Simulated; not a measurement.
# What other settings do to the phonons of Ir(111) slab, 5 layers

Aim: a phonon run on Ir(111) slab, 5 layers at the usual settings, then tests of other inputs against it.

Calculated with an electronic-structure code; DFT PBEsol, scalar-relativistic, plane waves, PAW; PAW set soft_1.

## 1. The structure

The cell holds 5 atoms: 5 Ir. Cell: a = 2.678 Å, b = 2.678 Å, c = 41.536 Å, α = 90.0°, β = 90.0°, γ = 120.0°. It derives from Ir. Vacuum lies along c.

## 2. Zone-centre response

The cell comes from relaxations at this level that are not shown. The zone centre comes first: it holds the modes that light can see, as far as symmetry allows. No field response is asked, since the mesh shows no gap.

input.yaml reads:

```yaml
crystal:
  lattice:
    - [2.6781430258, 2.8472e-06, 0.0]
    - [-1.3390739787, 2.3193384717, 0.0]
    - [0.0, 0.0, 41.5361662412]
  atoms:
    - { symbol: Ir, position: [0.0, 0.0, 0.1573157482] }
    - { symbol: Ir, position: [0.3333333333, 0.6666666667, 0.2098295555] }
    - { symbol: Ir, position: [0.6666666667, 0.3333333333, 0.2632416756] }
    - { symbol: Ir, position: [0.0, 0.0, 0.3166537957] }
    - { symbol: Ir, position: [0.3333333333, 0.6666666667, 0.369167603] }
  periodic: [true, true, false]
kpoints:
  mp_grid: { grid: [18, 18, 1] }
hamiltonian:
  xc: pbesol
  pseudopotentials: { kind: paw, paw: { folder: soft_1 }, xc_functional: pbe }
scf:
  occupations: { method: methfessel_paxton, width: 0.2 }
output:
  eigenvalues: true
phonons:
  method: dfpt
```

On the command line:

```bash
$ dft run input.yaml --threads 4 --pin off --max-ram 16384MiB --backend cpu --events-out ev --progress --plain --runs-dir out
```

Numbers of over 12 decimals in the logs are rounded to 6 here.

The program printed:

```text
Warning: crystal.symmetry: narrowed to the stabiliser of the run's FFT grids — unitary ops 12 → 6. A phonons.method: dfpt run fills in the rows of the dynamical matrix that it does not solve by its symmetry operations, which is exact only for operations that map its FFT grids onto themselves: filled in by any other, the frequencies could depend on the order in which like atoms are typed, or, by more than the grids' own error, on where the crystal sits among the grids' points. Excluded: 6 operations. The run can therefore solve more perturbations, solve them on more k-points, or both, and cost more. [rest of the remark cut]
Engine: dft, aarch64-unknown-linux-gnu
Pseudopotentials: kind: paw
Pseudopotential: Ir, paw, valence charge 17, recommended cutoff 420 eV (normal), soft_1/Ir.paw
Functional definition: PBEsol
  exchange = pbesol_x
  correlation = pbesol_c
Crystal: 5 atoms, lattice volume = 258.003 Å³
Basis set: ecut = 420 eV, 5137 PW (Γ), exchange–correlation on 36×36×576 points (8 copies of the dense FFT grid, shifted against one another)
Bands: 51, of which v1, the nominal top of the filled ones, is band 43 counted from 1 (42 counted from 0)
Symmetry: 12 space group operations
k-points: 91 of 324 (irreducible under 2 space group operations, time reversal used)
Non-local potential: Ir, projectors of the file, l = 0: 3, l = 1: 2, l = 2: 2, l = 3: 1
PAW form: soft (Blöchl's): semilocal exchange-correlation on the pseudo side does not see the compensation charge
PAW frozen core: Ir, regenerated for the run's functional, and the local potential with it (the file was generated under x = pbe(κ = 0.804, μ = 0.219515), c = pbe(β = 0.066725))
PAW one-centre angular grid: Ir, 590 points (default); XC on 64 Gauss nodes
Initial density: superposition of atomic densities (neutral atoms: chi_scale 0, normalization atom)
Initial wavefunctions: pseudopotential atomic-orbital guess
Functional: x = pbesol(κ = 0.804, μ = 0.123457), c = pbesol(β = 0.046)
iter 1 solved again at ethr=2.52e-3 eV; its pass at ethr=3.10e-3 eV (dr2=2.14e0 eV) is discarded
SCF iter   1: F=—  HF=-59000.806999 eV  |F-HF|=—  |Δ(HF+E_count)|=         —  Δρ=2.81e-2  dr2=2.15e0  ethr=2.52e-3  ⟨swp⟩=4.2  Hψ=91091  notcnv=0  defer=56
automatic band count: the SCF goes on with 59 bands, as 51 were too few: they end inside the smearing window of the response
preconditioner: auto → LDOS  [metal: Δε(μ)=0.054 eV  Ē_g=10.314 eV  σ=0.200 eV  W_gap=0.22  n_scr=28 (ndim 8)  ℏωp=15.5 eV  f_vac=0.691  D(μ)=4.31/eV (n_scr^D=22)  β→1.0]
SCF iter   2: F=—  HF=-59000.890513 eV  |F-HF|=—  |Δ(HF+E_count)|=   8.35e-2  S|Δr|=    0.00e0  Δρ=2.48e-2  dr2=2.81e0  ethr=2.52e-3  ⟨swp⟩=4.1  Hψ=19289  notcnv=0  defer=546
SCF iter   3: F=—  HF=-59000.141384 eV  |F-HF|=—  |Δ(HF+E_count)|=   7.49e-1  S|Δr|=    0.00e0  Δρ=3.40e-3  dr2=6.62e-2  ethr=2.52e-3  ⟨swp⟩=3.8  Hψ=11963  notcnv=0  defer=623
SCF iter   4: F=—  HF=-59000.142406 eV  |F-HF|=—  |Δ(HF+E_count)|=   1.02e-3  S|Δr|=    0.00e0  Δρ=1.57e-3  dr2=7.66e-3  ethr=7.79e-5  ⟨swp⟩=3.6  Hψ=12883  notcnv=0  defer=600
SCF iter   5: F=—  HF=-59000.140783 eV  |F-HF|=—  |Δ(HF+E_count)|=   1.62e-3  S|Δr|=    0.00e0  Δρ=4.19e-4  dr2=5.35e-4  ethr=9.02e-6  ⟨swp⟩=3.6  Hψ=11191  notcnv=0  defer=600
SCF iter   6: F=—  HF=-59000.140963 eV  |F-HF|=—  |Δ(HF+E_count)|=   1.81e-4  S|Δr|=    0.00e0  Δρ=1.74e-4  dr2=1.08e-4  ethr=6.30e-7  ⟨swp⟩=3.5  Hψ=11775  notcnv=0  defer=600
SCF iter   7: F=—  HF=-59000.140953 eV  |F-HF|=—  |Δ(HF+E_count)|=   1.03e-5  S|Δr|=    0.00e0  Δρ=7.87e-5  dr2=1.94e-5  ethr=1.27e-7  ⟨swp⟩=3.6  Hψ=10089  notcnv=0  defer=600
SCF iter   8: F=—  HF=-59000.140960 eV  |F-HF|=—  |Δ(HF+E_count)|=   6.94e-6  S|Δr|=    0.00e0  Δρ=1.72e-5  dr2=6.76e-7  ethr=2.28e-8  ⟨swp⟩=3.6  Hψ=11277  notcnv=0  defer=600
SCF iter   9: F=—  HF=-59000.141294 eV  |F-HF|=—  |Δ(HF+E_count)|=   3.34e-4  S|Δr|=    0.00e0  Δρ=9.43e-6  dr2=1.82e-7  ethr=7.95e-10  ⟨swp⟩=4.1  Hψ=13206  notcnv=0  defer=600
SCF iter  10: F=—  HF=-59000.141294 eV  |F-HF|=—  |Δ(HF+E_count)|=   6.08e-8  S|Δr|=    0.00e0  Δρ=1.93e-6  dr2=1.31e-8  ethr=2.15e-10  ⟨swp⟩=4.4  Hψ=13210  notcnv=0  defer=600
SCF iter  11: F=—  HF=-59000.141294 eV  |F-HF|=—  |Δ(HF+E_count)|=   8.21e-9  S|Δr|=    0.00e0  Δρ=3.47e-7  dr2=5.01e-10  ethr=1.54e-11  ⟨swp⟩=3.5  Hψ=10888  notcnv=0  defer=600
SCF iter  12: F=—  HF=-59000.141294 eV  |F-HF|=—  |Δ(HF+E_count)|=   1.99e-9  S|Δr|=    0.00e0  Δρ=8.95e-8  dr2=2.98e-11  ethr=1.00e-12  ⟨swp⟩=4.4  Hψ=11628  notcnv=0  defer=600
SCF iter  13: F=—  HF=-59000.141294 eV  |F-HF|=—  |Δ(HF+E_count)|=  2.62e-10  S|Δr|=    0.00e0  Δρ=3.66e-8  dr2=1.62e-11  ethr=1.00e-12  ⟨swp⟩=34.6  Hψ=58607  notcnv=0
SCF iter  14: F=-59000.141294 eV  HF=-59000.141294 eV  |F-HF|=7.28e-12  |Δ(HF+E_count)|=  1.46e-10  S|Δr|=    0.00e0  Δρ=1.08e-8  dr2=1.03e-12  ethr=1.00e-12  ⟨swp⟩=11.5  Hψ=30855  notcnv=0
SCF 1 converged in 14 iterations: F = -59000.141294 eV  dr2 = 1.03e-12
  greatest PAW one-centre occupation: 1.000 electrons in one spin orbital (limit 2), on the Ir atom at site 2 (counted from 0), in its partial waves of l = 0
DFPT response loops at Γ: preconditioner auto → none (partly filled bands, converged f_vac=0.693); β = 0.50; Broyden in place of MSR1
SCF converged after 14 iterations
Stability not checked: this state was not tested for a lower state beside it, because cold or Methfessel-Paxton smearing, or corrected tetrahedra, fill the levels in a way that the test cannot read (fill_not_monotonic; see scf.lower_state_search)
Free energy (F): -59000.141294 eV
Harris-Foulkes:  -59000.141294 eV  (|F-HF|=7.28e-12)
Internal energy: -59000.145289 eV  (E = F + TS)
E sigma→0 (E₀):  -59000.142293 eV
Entropy (-TS):   0.003995 eV (0.799 meV/atom)
Fermi energy:    -5.651330 eV
--- Per-component energies (eV) ---
  E_band       = -3075.206706
  E_kinetic    = 2700.634465
  E_local      = -716618.638798  (includes V_loc(G=0)·N_el)
  E_nonlocal   = 966.534681
  E_hartree    = 356285.951347
  E_xc         = -1144.383715
  E_vxc        = -1280.795374  (∫ρ·V_xc dr)
  E_paw        = -45650.193535  (= ΣΔE_a)
  E_vpaw       = -1414.846609  (= ΣTr[D̂ρ^β])
  E_aug_tail   = 0.001721  (compensation charges beyond the density's cutoff)
  E_ewald      = 344458.621805
  E_core_change = 1.326741  (= ΣΔE_core)
  E_smearing   = 0.003995  (= −TS)
  E_closure    = 0.000000  (closes the sum)
  Σ components = -59000.141294   (vs F -59000.141294, Δ=0.00e0)
--- Band table (eV; the first three rows and the last of 91) ---
  k-point 0: bands = [... 39 lower, -6.8650, -6.8650, -6.7312, -6.7312, -6.2512, -6.1269, -6.1269, -5.6790, ... 12 higher]
  k-point 1: bands = [... 39 lower, -7.0576, -7.0225, -6.7034, -6.6714, -6.6251, -6.2781, -6.1180, -5.8405, ... 12 higher]
  k-point 2: bands = [... 39 lower, -7.4732, -7.2372, -7.0888, -7.0458, -6.6754, -6.4548, -6.0981, -5.3800, ... 12 higher]
  k-point 90: bands = [... 39 lower, -6.6369, -6.5170, -5.7648, -4.8451, -4.6230, -4.2680, -2.4834, -2.1827, ... 12 higher]
  ° read free of the cell's end (the report's vacuum.weakly_bound_levels)
--- Phonons (Γ-DFPT): 10 representative perturbations + reference, on 91 of 324 k-points (Σ response iterations 53) ---
  ASR residual: 2.377e-4 → 0.000e0 eV/Å²; symmetrization residual: 3.925e-4 eV/Å²
  The last average, over the group as it would stand without the narrowing to the FFT grids, took up to 1.459e-5 eV/Å² of the zone centre's force constants
  ASR residual per site (eV/Å²): 2.37e-4 1.95e-4 3.75e-5 1.90e-4 2.38e-4
  Γ frequencies (cm⁻¹): 0.00 0.00 0.00 47.01 47.01 77.40 77.40 86.14 106.82 106.82 121.10 121.10 151.88 195.52 205.22
  non-analytic LO–TO correction: not included (Born effective charges unavailable; polar crystals: no LO–TO splitting at Γ)
```

It took 9.5 min on 4 threads of Arm Neoverse V1, shared host; peak memory 3.2 GiB; 37 min of CPU time.

The column dr2 measures how far the density is from self-consistency, as an energy; F and HF (Harris–Foulkes) agree once it is small.

This step gave:

```yaml
gap_on_the_k_mesh: 0 eV
sum_rule_residual_before_enforcement: 2.38e-4 eV/Å²
point_group: -3m
area_per_atom: 1.242 Å²
highest_optical_mode_at_the_zone_centre_no_lo_to_term: 205.2 cm⁻¹
lowest_optical_zone_centre_mode: 47.01 cm⁻¹
```

Patterns of degenerate modes are one choice out of their space. Modes at Γ:

```csv
mode,frequency (cm⁻¹),symmetry
1,0.0,acoustic
2,0.0,acoustic
3,0.0,acoustic
4,47.0,Eg
5,47.0,Eg
6,77.4,Eu
7,77.4,Eu
8,86.1,A1g
9,106.8,Eg
10,106.8,Eg
11,121.1,Eu
12,121.1,Eu
13,151.9,A2u
14,195.5,A1g
15,205.2,A2u
```

Displacements in mode 4 (47.0 cm⁻¹), the largest set to 1:
```
Ir1 -0.25 -1.00  0.00
Ir2 -0.15 -0.60  0.00
Ir3  0.00  0.00  0.00
Ir4  0.15  0.60  0.00
Ir5  0.25  1.00  0.00
```

Displacements in mode 11 (121.1 cm⁻¹), the largest set to 1:
```
Ir1 -0.04  0.42  0.00
Ir2  0.08 -0.92  0.00
Ir3 -0.09  1.00  0.00
Ir4  0.08 -0.92  0.00
Ir5 -0.04  0.42  0.00
```

Before it was imposed, the acoustic sum rule was missed by 2.4e-4 eV/Å². Small misses are needed for a sound result but don't prove that mesh and cutoff are converged. The lowest optical mode is real, 47.0 cm⁻¹.

## 3. Response at finite wavevector

Stability and thermal properties need the whole zone. Linear response on a 3×3×1 q mesh gives force constants as far as a supercell of that size would.

input.yaml, as its differences from that of step 2:

```diff
@@ -23 +23,10 @@
   method: dfpt
+  qmesh: [3, 3, 1]
+  temperatures: { t_max: 1000, t_step: 50 }
+  qpath:
+    path:
+      - [0.0, 0.0, 0.0]
+      - [0.5, 0.0, 0.0]
+      - [0.33333333, 0.33333333, 0.0]
+      - [0.0, 0.0, 0.0]
+    npoints: 10
```

The program printed:

```text
[...]
Crystal: 5 atoms, lattice volume = 258.003 Å³
Basis set: ecut = 420 eV, 5137 PW (Γ), exchange–correlation on 36×36×576 points (8 copies of the dense FFT grid, shifted against one another)
Bands: 51, of which v1, the nominal top of the filled ones, is band 43 counted from 1 (42 counted from 0)
Symmetry: 12 space group operations
k-points: 37 of 324 (irreducible under 6 space group operations, time reversal used)
[...]
SCF iter  14: F=-59000.141294 eV  HF=-59000.141294 eV  |F-HF|=5.31e-10  |Δ(HF+E_count)|=  2.55e-10  S|Δr|=    0.00e0  Δρ=1.44e-8  dr2=1.78e-12  ethr=1.00e-12  ⟨swp⟩=11.5  Hψ=12868  notcnv=0
SCF 1 converged in 14 iterations: F = -59000.141294 eV  dr2 = 1.78e-12
[...]
phonons: the bands overlap, so this run is a metal and interpolates without the dipole-dipole term. If the crystal is really an insulator or semiconductor, its LO-TO splitting is missing
NSCF: frozen V_eff on 37 k-points
[...]
DFPT response loops at q = (0, 0, 0) (fractional): preconditioner auto → none (partly filled bands, converged f_vac=0.693); β = 0.50; Broyden in place of MSR1
[...]
SCF converged after 14 iterations
[...]
Free energy (F): -59000.141294 eV
[...]
Internal energy: -59000.145289 eV  (E = F + TS)
E sigma→0 (E₀):  -59000.142293 eV
Entropy (-TS):   0.003995 eV (0.799 meV/atom)
Fermi energy:    -5.651330 eV
[...]
--- Band table (eV; the first three rows and the last of 37) ---
  k-point 0: bands = [... 39 lower, -6.8650, -6.8650, -6.7312, -6.7312, -6.2512, -6.1269, -6.1269, -5.6790, ... 12 higher]
  k-point 1: bands = [... 39 lower, -7.0576, -7.0225, -6.7034, -6.6714, -6.6251, -6.2781, -6.1180, -5.8405, ... 12 higher]
  k-point 2: bands = [... 39 lower, -7.4732, -7.2372, -7.0888, -7.0458, -6.6754, -6.4548, -6.0981, -5.3800, ... 12 higher]
  k-point 36: bands = [... 39 lower, -6.9166, -5.6266, -5.6266, -5.2083, -5.1039, -5.1039, -0.0320, -0.0320, ... 12 higher]
  ° read free of the cell's end (the report's vacuum.weakly_bound_levels)
--- Phonons (Γ-DFPT): 10 representative perturbations + reference (Σ response iterations 61) ---
  ASR residual: 4.457e-4 → 0.000e0 eV/Å²; symmetrization residual: 5.774e-4 eV/Å²
[...]
ASR residual per site (eV/Å²): 8.30e-5 4.46e-4 3.02e-4 2.26e-4 2.78e-4
[...]
--- Phonons (arbitrary-q DFPT): 3 irreducible q on the 3×3×1 mesh ---
  q = [0.0000, 0.0000, 0.0000] (star 1, of the zone-centre solve; hermiticity 6.06e-5, symmetrization 3.72e-6, taken by the last average 1.80e-5): -0.00 -0.00 0.00 47.01 47.01 77.40 77.40 86.14 106.82 106.82 121.10 121.10 151.88 195.52 205.22
  q = [0.0000, 0.3333, 0.0000] (star 6, 15 solved perturbations in 4095 linear systems a pass and spin channel, the states on 324 of 324 k-point pairs; hermiticity 2.21e-5, symmetrization 1.86e-6, taken by the last average 1.32e-5): 97.10 102.67 105.66 117.00 120.61 130.16 137.46 141.06 146.84 148.41 167.79 183.28 193.22 199.28 201.90
[...]
sum rule: each row above includes the acoustic sum rule's correction from the zone centre's row sums; it moved no ω² by more than (0.79 cm⁻¹)²
  mesh force constants: q→R imaginary residual 0.00e0; ASR residual 4.457e-4 → 0.000e0 eV/Å²; symmetrization residual 1.243e-14 eV/Å²
  interpolated dispersion: 31 rows × 15 modes
  density of states and harmonic sums: on the 27×27×1 q-mesh, interpolated from the force constants of a 3×3×1 supercell (no non-analytic term)
  largest difference from the sums on the solved wave vectors: F 6.83e-2 eV, S 9.66e-5 and C_V 2.84e-5 eV/K
  zero-point energy: 0.132126 eV/cell   skipped modes (ω ≤ 0): 3   left out of the sums: 2.74e-4 of the cell's modes: C_V's classical limit lies that fraction below 3 k_B per atom; for a crystal, a wire or a layer, F and S can be off by more, and a phonons.interpolated_qmesh denser along its periods is the remedy for the sampling
```

The job ended after 71 min (4 threads; peak memory 8.2 GiB; 4.7 h of CPU time).

This step gave:

```
sum-rule residual before enforcement                    : 4.46e-4 eV/Å²
lowest frequency on the path                            : 0 cm⁻¹
highest frequency on the path or at a solved wavevector : 216.8 cm⁻¹
mean frequency                                          : 142.1 cm⁻¹
lowest mode on the q mesh (acoustic modes at Γ apart)   : 47.01 cm⁻¹
zero-point energy per atom                              : 26.43 meV
heat capacity at 300 K                                  : 23.94 J/(mol atoms K)
vibrational entropy at 300 K                            : 35.95 J/(mol atoms K)
```

Frequencies (cm⁻¹) solved at each irreducible wavevector; negative means imaginary. Frequencies by wavevector, by row:

```csv
q in reciprocal lattice units,star,mode 1,mode 2,mode 3,mode 4,mode 13,mode 14,mode 15
0 0 0,1,0,0,0,47,151.9,195.5,205.2
0 0.3333 0,6,97.1,102.7,105.7,117,193.2,199.3,201.9
0.3333 0.3333 0,2,116.7,116.7,128.4,128.4,177,181.3,191.8
```

Symmetry leaves 3 wavevectors to solve. The lowest mode among them, the acoustic zeros apart, lies at Γ and is real, 47.0 cm⁻¹.

[end of part 1 of 2]

[Logs are printed without paths, hosts, clocks, repeated set-up lines and the standing remarks that a program may print on its own settings, such as how far it seeks lower states.]

[Hosts, paths, dates, database ids (printed as entryN), source tags and the programs' standing remarks are cut or masked in the printed files.]
